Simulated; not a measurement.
**Lattice dynamics of NaI (model cell, started as CsCl type)**

Task: relax NaI (model cell, started as CsCl type), then find its harmonic phonons.

Method: DFT PBEsol, scalar-relativistic, plane waves, PAW; PAW set soft_1.

The structure was built from a prototype and need not be the compound's stable phase.

## 1. The structure

Symmetry: Pm-3m, No. 221, cubic system. The conventional cell has a = 3.867 Å, b = 3.867 Å, c = 3.867 Å, α = 90.00°, β = 90.00°, γ = 90.00°. Na has 8 I at 3.35 Å nearest. Nearest to I lie 8 Na at 3.35 Å. Farther neighbours and most contacts between anions are not listed.

## 2. Relaxation

The cell and atoms are relaxed, since residual forces and stress would shift the frequencies.

The input, input.yaml:

```yaml
crystal:
  lattice:
    - [3.86686, 0.0, 0.0]
    - [0.0, 3.86686, 0.0]
    - [0.0, 0.0, 3.86686]
  atoms:
    - { symbol: Na, position: [0.0, 0.0, 0.0] }
    - { symbol: I, position: [0.5, 0.5, 0.5] }
kpoints:
  mp_grid: { grid: [6, 6, 6] }
hamiltonian:
  xc: pbesol
  pseudopotentials: { kind: paw, paw: { folder: soft_1 }, xc_functional: pbe }
scf:
  occupations: { method: gaussian, width: 0.02 }
output:
  forces: true
  stress: true
  eigenvalues: true
  write_density: true
  write_potential: true
  elf: true
  volumetric_format: npy
relax:
  adjacent_minimum: "off"
  f_tol: 0.005
  max_steps: 80
  cell: { stress_tol: 0.05 }
```

Launch:

```sh
> dft run input.yaml --threads 4 --pin off --max-ram 10240MiB --backend cpu --events-out ev --progress --plain --runs-dir out
```

Numbers of over 12 decimals in the logs are rounded to 6 here.

Output:

```text
Engine: dft, x86_64-unknown-linux-gnu
Pseudopotentials: kind: paw
Pseudopotential: Na, paw, valence charge 9, recommended cutoff 420 eV (normal), soft_1/Na.paw
Pseudopotential: I, paw, valence charge 17, recommended cutoff 420 eV (normal), soft_1/I.paw
Functional definition: PBEsol
  exchange = pbesol_x
  correlation = pbesol_c
Crystal: 2 atoms, lattice volume = 57.820 Å³
Basis set: ecut = 420 eV, 1141 PW (Γ), exchange–correlation on 54×54×54 points (8 copies of the dense FFT grid, shifted against one another)
Bands: 17, of which v1, the nominal top of the filled ones, is band 13 counted from 1 (12 counted from 0)
Symmetry: 48 space group operations
Space group: Pm-3m (ITA 221), of the structure as read, at distance tolerance 3.9e-5 Å
k-points: 20 of 216
Non-local potential: Na, projectors of the file, l = 0: 3, l = 1: 2, l = 2: 1
Non-local potential: I, projectors of the file, l = 0: 2, l = 1: 2, l = 2: 2, l = 3: 1
PAW form: soft (Blöchl's): semilocal exchange-correlation on the pseudo side does not see the compensation charge
PAW frozen core: Na, regenerated for the run's functional, and the local potential with it (the file was generated under x = pbe(κ = 0.804, μ = 0.219515), c = pbe(β = 0.066725))
PAW frozen core: I, regenerated for the run's functional, and the local potential with it (the file was generated under x = pbe(κ = 0.804, μ = 0.219515), c = pbe(β = 0.066725))
PAW one-centre angular grid: Na, 110 points (default); XC on 64 Gauss nodes
PAW one-centre angular grid: I, 590 points (default); XC on 64 Gauss nodes
Initial density: superposition of atomic densities (chi_scale 0.1, normalization cell, long waves kept (reshape's long-wave potential 0.00 eV rms))
Initial wavefunctions: pseudopotential atomic-orbital guess
Functional: x = pbesol(κ = 0.804, μ = 0.123457), c = pbesol(β = 0.046)
SCF iter   1: F=—  HF=-8911.589903 eV  |F-HF|=—  |Δ(HF+E_count)|=         —  Δρ=6.42e-2  dr2=2.27e0  ethr=3.10e-3  ⟨swp⟩=7.0  Hψ=1875  notcnv=0
preconditioner: auto → Resta (q_TF=auto, 2.388 Å⁻¹)  ε∞=2.9  [insulator: Δε(μ)=0.964 eV  Ē_g=9.930 eV  σ=0.020 eV  W_gap=1.00  n_scr=18 (ndim 8)  ℏωp=13.8 eV  f_vac=0.000  D(μ)=0.00/eV (n_scr^D=0)  ε∞_Penn≈2.9]
SCF iter   2: F=—  HF=-8910.620684 eV  |F-HF|=—  |Δ(HF+E_count)|=   9.69e-1  Δρ=2.16e-2  dr2=3.68e-1  ethr=3.10e-3  ⟨swp⟩=3.0  Hψ=917  notcnv=0
SCF iter   3: F=—  HF=-8910.473402 eV  |F-HF|=—  |Δ(HF+E_count)|=   1.47e-1  Δρ=5.88e-3  dr2=2.53e-2  ethr=1.41e-3  ⟨swp⟩=3.0  Hψ=635  notcnv=0
SCF iter   4: F=—  HF=-8910.468477 eV  |F-HF|=—  |Δ(HF+E_count)|=   4.93e-3  Δρ=1.25e-3  dr2=8.72e-4  ethr=9.74e-5  ⟨swp⟩=3.9  Hψ=731  notcnv=0
SCF iter   5: F=—  HF=-8910.468680 eV  |F-HF|=—  |Δ(HF+E_count)|=   2.03e-4  Δρ=1.75e-4  dr2=2.12e-5  ethr=3.36e-6  ⟨swp⟩=3.0  Hψ=677  notcnv=0
SCF iter   6: F=—  HF=-8910.468657 eV  |F-HF|=—  |Δ(HF+E_count)|=   2.29e-5  Δρ=7.38e-5  dr2=2.40e-6  ethr=8.16e-8  ⟨swp⟩=2.0  Hψ=580  notcnv=0
SCF iter   7: F=-8910.468660 eV  HF=-8910.468660 eV  |F-HF|=9.38e-8  |Δ(HF+E_count)|=   3.10e-6  Δρ=1.28e-5  dr2=9.39e-8  ethr=3.85e-10  ⟨swp⟩=8.9  Hψ=2669  notcnv=0
SCF 1 converged in 7 iterations: F = -8910.468660 eV  dr2 = 9.39e-8
  greatest PAW one-centre occupation: 0.999 electrons in one spin orbital (limit 2), on the Na atom at site 0 (counted from 0), in its partial waves of l = 0
relax step   1: F+E_penalty+E_count = -8910.46866019 eV  Δ(F+E_penalty+E_count) = +0.000e0 eV  max|allowed force component| = 9.203e-31 eV/Å  Δτ_max = 0.0000 Å  P = +2.196 GPa  Ω = 57.820 Å³  (7 SCF iters, dr2 threshold 1.00e-7 eV, accepted)
Crystal: 2 atoms, lattice volume = 60.914 Å³
Basis set: ecut = 420 eV, 1213 PW (Γ), exchange–correlation on 54×54×54 points (8 copies of the dense FFT grid, shifted against one another)
Initial density: handed on by an earlier stage of this run
Initial wavefunctions: those handed on with the density
iter 1 solved again at ethr=1.51e-5 eV; its pass at ethr=3.10e-3 eV (dr2=3.93e-3 eV) is discarded
SCF iter   1: F=—  HF=-8910.499535 eV  |F-HF|=—  |Δ(HF+E_count)|=         —  Δρ=2.02e-3  dr2=4.07e-3  ethr=1.51e-5  ⟨swp⟩=2.2  Hψ=2523  notcnv=0
preconditioner: auto → Resta (q_TF=auto, 2.367 Å⁻¹)  ε∞=2.6  [insulator: Δε(μ)=2.394 eV  Ē_g=10.614 eV  σ=0.020 eV  W_gap=1.00  n_scr=18 (ndim 8)  ℏωp=13.5 eV  f_vac=0.028  D(μ)=0.00/eV (n_scr^D=0)  ε∞_Penn≈2.6]
SCF iter   2: F=—  HF=-8910.497825 eV  |F-HF|=—  |Δ(HF+E_count)|=   1.71e-3  Δρ=9.14e-4  dr2=9.46e-4  ethr=1.51e-5  ⟨swp⟩=2.1  Hψ=562  notcnv=0
SCF iter   3: F=—  HF=-8910.497347 eV  |F-HF|=—  |Δ(HF+E_count)|=   4.77e-4  Δρ=2.57e-4  dr2=7.17e-5  ethr=3.64e-6  ⟨swp⟩=2.0  Hψ=467  notcnv=0
SCF iter   4: F=—  HF=-8910.497299 eV  |F-HF|=—  |Δ(HF+E_count)|=   4.77e-5  Δρ=7.44e-5  dr2=3.32e-6  ethr=2.76e-7  ⟨swp⟩=2.1  Hψ=452  notcnv=0
SCF iter   5: F=-8910.497300 eV  HF=-8910.497300 eV  |F-HF|=5.18e-8  |Δ(HF+E_count)|=   2.86e-7  Δρ=9.14e-6  dr2=3.57e-8  ethr=7.69e-10  ⟨swp⟩=9.8  Hψ=2717  notcnv=0
SCF 2 converged in 5 iterations: F = -8910.497300 eV  dr2 = 3.57e-8
relax step   2: F+E_penalty+E_count = -8910.49729975 eV  Δ(F+E_penalty+E_count) = -2.864e-2 eV  max|allowed force component| = 3.747e-30 eV/Å  Δτ_max = 0.0000 Å  P = +0.858 GPa  Ω = 60.914 Å³  energy of the carried Pulay correction = -2.421e-4 eV  (5 SCF iters, dr2 threshold 2.00e-7 eV, accepted)
Crystal: 2 atoms, lattice volume = 63.079 Å³
Basis set: ecut = 420 eV, 1237 PW (Γ), exchange–correlation on 54×54×54 points (8 copies of the dense FFT grid, shifted against one another)
iter 1 solved again at ethr=7.39e-6 eV; its pass at ethr=3.10e-3 eV (dr2=1.92e-3 eV) is discarded
SCF iter   1: F=—  HF=-8910.504705 eV  |F-HF|=—  |Δ(HF+E_count)|=         —  Δρ=1.35e-3  dr2=1.98e-3  ethr=7.39e-6  ⟨swp⟩=2.0  Hψ=2439  notcnv=0
preconditioner: auto → Resta (q_TF=auto, 2.354 Å⁻¹)  ε∞=2.6  [insulator: Δε(μ)=2.320 eV  Ē_g=10.473 eV  σ=0.020 eV  W_gap=1.00  n_scr=18 (ndim 8)  ℏωp=13.2 eV  f_vac=0.049  D(μ)=0.00/eV (n_scr^D=0)  ε∞_Penn≈2.6]
SCF iter   2: F=—  HF=-8910.503879 eV  |F-HF|=—  |Δ(HF+E_count)|=   8.27e-4  Δρ=6.08e-4  dr2=4.57e-4  ethr=7.39e-6  ⟨swp⟩=2.0  Hψ=555  notcnv=0
SCF iter   3: F=—  HF=-8910.503648 eV  |F-HF|=—  |Δ(HF+E_count)|=   2.31e-4  Δρ=1.73e-4  dr2=3.41e-5  ethr=1.76e-6  ⟨swp⟩=1.9  Hψ=446  notcnv=0
SCF iter   4: F=—  HF=-8910.503622 eV  |F-HF|=—  |Δ(HF+E_count)|=   2.55e-5  Δρ=4.99e-5  dr2=1.61e-6  ethr=1.31e-7  ⟨swp⟩=2.1  Hψ=446  notcnv=0
SCF iter   5: F=-8910.503622 eV  HF=-8910.503622 eV  |F-HF|=2.42e-8  |Δ(HF+E_count)|=   1.29e-7  Δρ=7.04e-6  dr2=2.20e-8  ethr=7.69e-10  ⟨swp⟩=12.7  Hψ=2757  notcnv=0
SCF 3 converged in 5 iterations: F = -8910.503622 eV  dr2 = 2.20e-8
relax step   3: F+E_penalty+E_count = -8910.50362218 eV  Δ(F+E_penalty+E_count) = -6.322e-3 eV  max|allowed force component| = 7.601e-32 eV/Å  Δτ_max = 0.0000 Å  P = +0.125 GPa  Ω = 63.079 Å³  energy of the carried Pulay correction = -4.018e-4 eV  (5 SCF iters, dr2 threshold 2.00e-7 eV, accepted)
[...]
relax step   4: F+E_penalty+E_count = -8910.50375521 eV  Δ(F+E_penalty+E_count) = -1.330e-4 eV  max|allowed force component| = 2.136e-31 eV/Å  Δτ_max = 0.0000 Å  P = +0.005 GPa  Ω = 63.481 Å³  energy of the carried Pulay correction = -4.306e-4 eV  (5 SCF iters, dr2 threshold 3.92e-8 eV, accepted)
Initial wavefunctions: pseudopotential atomic-orbital guess (no wavefunctions were taken with the density)
iter 1 solved again at ethr=4.50e-6 eV; its pass at ethr=3.10e-3 eV (dr2=1.17e-3 eV) is discarded
SCF iter   1: F=—  HF=-8910.503833 eV  |F-HF|=—  |Δ(HF+E_count)|=         —  Δρ=2.17e-4  dr2=9.51e-7  ethr=4.50e-6  ⟨swp⟩=2.9  Hψ=2754  notcnv=0
eigensolver tolerance schedule: the retry pair's looser diagonalisation over-reported the residual by 1228.65 of it (diagonalisation noise at an unbounded share of the residual, at the tolerance the schedule requests for it); recorded, not acted on — ethr = c·dr2/N_el stays at c = 1.0e-1
preconditioner: auto → Resta (q_TF=auto, 2.351 Å⁻¹)  ε∞=2.6  [insulator: Δε(μ)=2.264 eV  Ē_g=10.419 eV  σ=0.020 eV  W_gap=1.00  n_scr=18 (ndim 8)  ℏωp=13.2 eV  f_vac=0.048  D(μ)=0.00/eV (n_scr^D=0)  ε∞_Penn≈2.6]
SCF iter   2: F=—  HF=-8910.504001 eV  |F-HF|=—  |Δ(HF+E_count)|=   1.69e-4  Δρ=1.09e-4  dr2=2.15e-7  ethr=3.66e-9  ⟨swp⟩=3.0  Hψ=651  notcnv=0
SCF iter   3: F=—  HF=-8910.504071 eV  |F-HF|=—  |Δ(HF+E_count)|=   6.95e-5  Δρ=2.08e-5  dr2=1.73e-8  ethr=8.27e-10  ⟨swp⟩=2.0  Hψ=600  notcnv=0
SCF iter   4: F=—  HF=-8910.504073 eV  |F-HF|=—  |Δ(HF+E_count)|=   2.29e-6  Δρ=3.75e-6  dr2=1.10e-9  ethr=6.64e-11  ⟨swp⟩=2.0  Hψ=600  notcnv=0
SCF iter   5: F=—  HF=-8910.504073 eV  |F-HF|=—  |Δ(HF+E_count)|=   7.07e-8  Δρ=3.09e-7  dr2=3.73e-11  ethr=4.24e-12  ⟨swp⟩=2.0  Hψ=600  notcnv=0
SCF iter   6: F=-8910.504073 eV  HF=-8910.504073 eV  |F-HF|=3.64e-12  |Δ(HF+E_count)|=  1.73e-10  Δρ=6.12e-8  dr2=2.19e-12  ethr=1.00e-12  ⟨swp⟩=7.0  Hψ=1678  notcnv=0
SCF 5 converged in 6 iterations: F = -8910.504073 eV  dr2 = 2.19e-12
relax step   5: F+E_penalty+E_count = -8910.50407311 eV  Δ(F+E_penalty+E_count) = -3.179e-4 eV  max|allowed force component| = 1.284e-31 eV/Å  Δτ_max = 0.0000 Å  P = -0.002 GPa  Ω = 63.481 Å³  stress off target by 1.71e-3 GPa  SCF on the basis re-selected at this cell (its energy is not comparable with the rows above)  (6 SCF iters)
basis re-selected at this cell: Δ(F+E_penalty+E_count) = -3.179e-4 eV, ΔP = -0.006 GPa vs the last step (what re-selecting the basis moved, of the pressure what is left beyond the Pulay correction that the steps carried, after the strain that the cell walked since its last selection, with what the two solves' SCF thresholds leave and, on support functions, any second-order correction that the steps lacked; it is no m [...]
SCF converged after 6 iterations
Free energy (F): -8910.504073 eV
Harris-Foulkes:  -8910.504073 eV  (|F-HF|=3.64e-12)
Internal energy: -8910.504073 eV  (E = F + TS)
E sigma→0 (E₀):  -8910.504073 eV
Fermi energy:    5.705759 eV
--- Per-component energies (eV) ---
  E_band       = -595.776160
  E_kinetic    = 273.126828
  E_local      = -3543.531046  (includes V_loc(G=0)·N_el)
  E_nonlocal   = 396.981160
  E_hartree    = 1432.090408
  E_xc         = -143.882259
  E_vxc        = -158.377570  (∫ρ·V_xc dr)
  E_paw        = -4988.123736  (= ΣΔE_a)
  E_vpaw       = -428.153933  (= ΣTr[D̂ρ^β])
  E_aug_tail   = -0.002456  (compensation charges beyond the density's cutoff)
  E_ewald      = -2337.629801
  E_core_change = 0.466830  (= ΣΔE_core)
  E_smearing   = -0.000000  (= −TS)
  E_closure    = -0.000000  (closes the sum)
  Σ components = -8910.504073   (vs F -8910.504073, Δ=0.00e0)
--- Forces (eV/Å), atoms counted from 1 ---
  atom   1  Na    -0.00000000     0.00000000     0.00000000
  atom   2  I     -0.00000000    -0.00000000     0.00000000
  max |Σ_I F_I| component: 2.69e-31 eV/Å
--- Stress (GPa, compression-positive) ---
       -0.001715      -0.000000       0.000000
       -0.000000      -0.001715       0.000000
        0.000000       0.000000      -0.001715
  P = ⅓ Tr σ = -0.0017 GPa (-0.017 kbar)
--- Band table (eV; the first three rows and the last of 20) ---
  k-point 0: bands = [... 9 lower, -7.4471, 3.8684, 3.8684, 3.8684, 6.8376, 9.9903, 9.9903, 15.9340]
  k-point 1: bands = [... 9 lower, -7.3625, 2.8746, 3.9502, 3.9502, 7.5513, 10.2240, 10.8731, 14.4616]
  k-point 2: bands = [... 9 lower, -7.1804, 1.5845, 4.1257, 4.1257, 8.5114, 10.8887, 11.5853, 13.0404]
  k-point 19: bands = [... 9 lower, -6.4640, 2.3120, 2.3120, 2.3120, 8.5924, 8.5924, 8.5924, 11.2708]
--- Relaxed structure (4 steps of the walk, 4 accepted, 1 SCFs on fresh bases) ---
  F+E_penalty+E_count = -8910.50407311 eV   max|allowed force component| = 1.284e-31 eV/Å   (the final SCF, on the basis selected at the relaxed cell)
  cell:  # Å, volume = 63.4806 Å³
    - [3.989150, 0, 0]
    - [0, 3.989150, 0.0]
    - [0, 0.0, 3.989150]
  atoms:
    - { symbol: Na, position: [0, 0, 0] }
    - { symbol: I, position: [0.5, 0.5, 0.5] }
```

Wall time 2.2 s (4 threads of AMD EPYC 7R13 (Zen 3), shared host); peak memory 0.4 GiB; 6.6 s of CPU time.

Step by step:

```csv
step,energy less that of the first step (eV),largest force component (eV/Å),pressure (GPa),volume (Å³)
1,0.0000,0.0000,2.20,57.82
2,-0.0286,0.0000,0.86,60.91
3,-0.0350,0.0000,0.13,63.08
4,-0.0351,0.0000,0.00,63.48
5*,-0.0354,0.0000,0.00,63.48
```

Relaxation steps marked * repeat the geometry before them on a plane-wave basis chosen anew for their cell, so energy and pressure can jump there.

The run keeps the 48 symmetry operations that it works with, so distortions that break them were not tested.

```csv
"conventional cell, symmetrised",before,after,change
a (Å),3.867,3.989,+3.2 %
b (Å),3.867,3.989,+3.2 %
c (Å),3.867,3.989,+3.2 %
volume (Å³/atom),28.91,31.74,+9.8 %
```

The relaxed structure:

```cif
data_structure
_symmetry_space_group_name_H-M 'P 1'
_symmetry_Int_Tables_number 1
_cell_length_a 3.9892
_cell_length_b 3.9892
_cell_length_c 3.9892
_cell_angle_alpha 90.000
_cell_angle_beta 90.000
_cell_angle_gamma 90.000
_cell_volume 63.48
loop_
_atom_site_label
_atom_site_type_symbol
_atom_site_fract_x
_atom_site_fract_y
_atom_site_fract_z
_atom_site_occupancy
Na1 Na 0.00000 0.00000 0.00000 1
I2 I 0.50000 0.50000 0.50000 1
```

Numbers from this step:

- pressure: -0.001715 GPa
- gap on the k-mesh: 2.264 eV
- volume per atom: 31.74 Å³
- direct gap on mesh: 2.662 eV

ELF in the ac plane at fractional y = 0.000, with atoms of Na within 0.2 Å of it. It is the smooth field of the valence electrons, not physical close to the nuclei.

Ten even steps from '_' (0.01) to '@' (0.58), each cell a mean:
```
**@@@@--______________++@@%%
@@@@**..______________::##@@
**==..__________________::++
____________....____________
__________..........________
________............________
________..............______
________..............______
__________..........________
____________......__________
==::____________________..--
@@%%==________________..**@@
##@@%%::______________==@@@@
==##@@==______________**@@**
```
Columns run along a (4.0 Å), rows up along c (4.0 Å). Atoms in or near the plane, at fractional coordinates: Na at (0.00, 0.00).

Valence density in the ac plane at fractional y = 0.000, with atoms of Na within 0.2 Å of it. It is the smooth field of the valence electrons, not physical close to the nuclei.

Ten steps, logarithmic in the rise over the least value, from '0' (0 e/Å³) to '9' (21 e/Å³), each cell a mean:
```
97410000000158
65200000000035
21000000000001
00000000000000
00000000000000
00000000000000
00000000000000
00000000000000
00000000000000
00000000000000
11000000000001
53100000000024
87310000000157
98510000000269
```
Columns run along a (4.0 Å), rows up along c (4.0 Å). Atoms in or near the plane, at fractional coordinates: Na at (0.00, 0.00).

Electrostatic potential energy in the ac plane at fractional y = 0.000, with atoms of Na within 0.2 Å of it. With pseudopotentials it is smooth inside the atoms' cores, unlike the true potential.

Values in eV, 14 rows by 14 columns, each cell a mean:
```
-63 -54 -17   1   5   7   8   8   8   6   4  -2 -30 -58
-39 -25  -4   3   6   7   8   8   8   7   5   2 -10 -30
 -4  -1   3   5   7   8   9   9   8   8   6   5   2  -2
  4   4   6   7   8   9   9   9   9   8   8   6   5   4
  6   7   7   8   9   9   9   9   9   9   8   8   7   6
  8   8   8   9   9   9   9   9   9   9   9   8   8   8
  8   8   8   9   9   9   9   9   9   9   9   9   8   8
  8   8   8   9   9   9   9   9   9   9   9   9   8   8
  7   7   8   8   9   9   9   9   9   9   9   8   7   7
  5   5   6   7   8   9   9   9   9   9   8   7   6   5
  0   2   4   6   7   8   9   9   9   8   7   5   3   1
-24 -14  -1   4   6   8   8   8   8   7   6   3  -4 -17
-63 -48 -14   2   5   7   8   8   8   7   4  -1 -25 -54
-64 -63 -24   0   5   7   8   8   8   6   4  -4 -39 -63
```
Columns run along a (4.0 Å; values clipped at the 3rd and 97th percentile), rows up along c (4.0 Å). Atoms in or near the plane, at fractional coordinates: Na at (0.00, 0.00).

In this step the volume went from 28.91 to 31.74 Å³/atom.

## 3. Relaxation

The relaxation is repeated from its end on the same settings, as a check that it has come to rest.

input.yaml, the sections that differ from step 2:

```yaml
crystal:
  lattice:
    - [3.9891501308, 0.0, 0.0]
    - [0.0, 3.9891501308, 0.0]
    - [0.0, 0.0, 3.9891501308]
  atoms:
    - { symbol: Na, position: [0.0, 0.0, 0.0] }
    - { symbol: I, position: [0.5, 0.5, 0.5] }
output:
  forces: true
  stress: true
  eigenvalues: true
# kpoints, hamiltonian, scf, relax: as in step 2
```

Output:

```text
[...]
Crystal: 2 atoms, lattice volume = 63.481 Å³
Basis set: ecut = 420 eV, 1237 PW (Γ), exchange–correlation on 54×54×54 points (8 copies of the dense FFT grid, shifted against one another)
Bands: 17, of which v1, the nominal top of the filled ones, is band 13 counted from 1 (12 counted from 0)
Symmetry: 48 space group operations
[...]
k-points: 20 of 216
[...]
k-point 19: bands = [... 9 lower, -6.4640, 2.3120, 2.3120, 2.3120, 8.5924, 8.5924, 8.5924, 11.2709]
--- Relaxed structure (1 steps of the walk, 1 accepted, 1 SCFs on fresh bases) ---
[...]
cell:  # Å, volume = 63.4806 Å³
    - [3.9891501308, 0.0, 0.0]
    - [0.0, 3.9891501308, 0.0]
    - [0.0, 0.0, 3.9891501308]
  atoms:
    - { symbol: Na, position: [0.0, 0.0, 0.0] }
    - { symbol: I, position: [0.5, 0.5, 0.5] }
[key lines of the parts left out:]
SCF converged after 6 iterations
Free energy (F): -8910.504073 eV
Fermi energy:    5.705758 eV
P = ⅓ Tr σ = -0.0017 GPa (-0.017 kbar)
```

The job ended after 1.1 s (4 threads; peak memory 0.39 GiB).

Little changed from the start: no atom moved by 0.005 Å and no cell edge by 0.1 %.

Numbers from this step:

- pressure: -0.001714 GPa

In this step the volume went from 31.74 to 31.74 Å³/atom.

(Part 1 of 3 ends here.)

[Logs are printed without paths, hosts, clocks, repeated set-up lines and the standing remarks that a program may print on its own settings, such as how far it seeks lower states.]

[Hosts, paths, dates, database ids (printed as entryN), source tags and the programs' standing remarks are cut or masked in the printed files.]
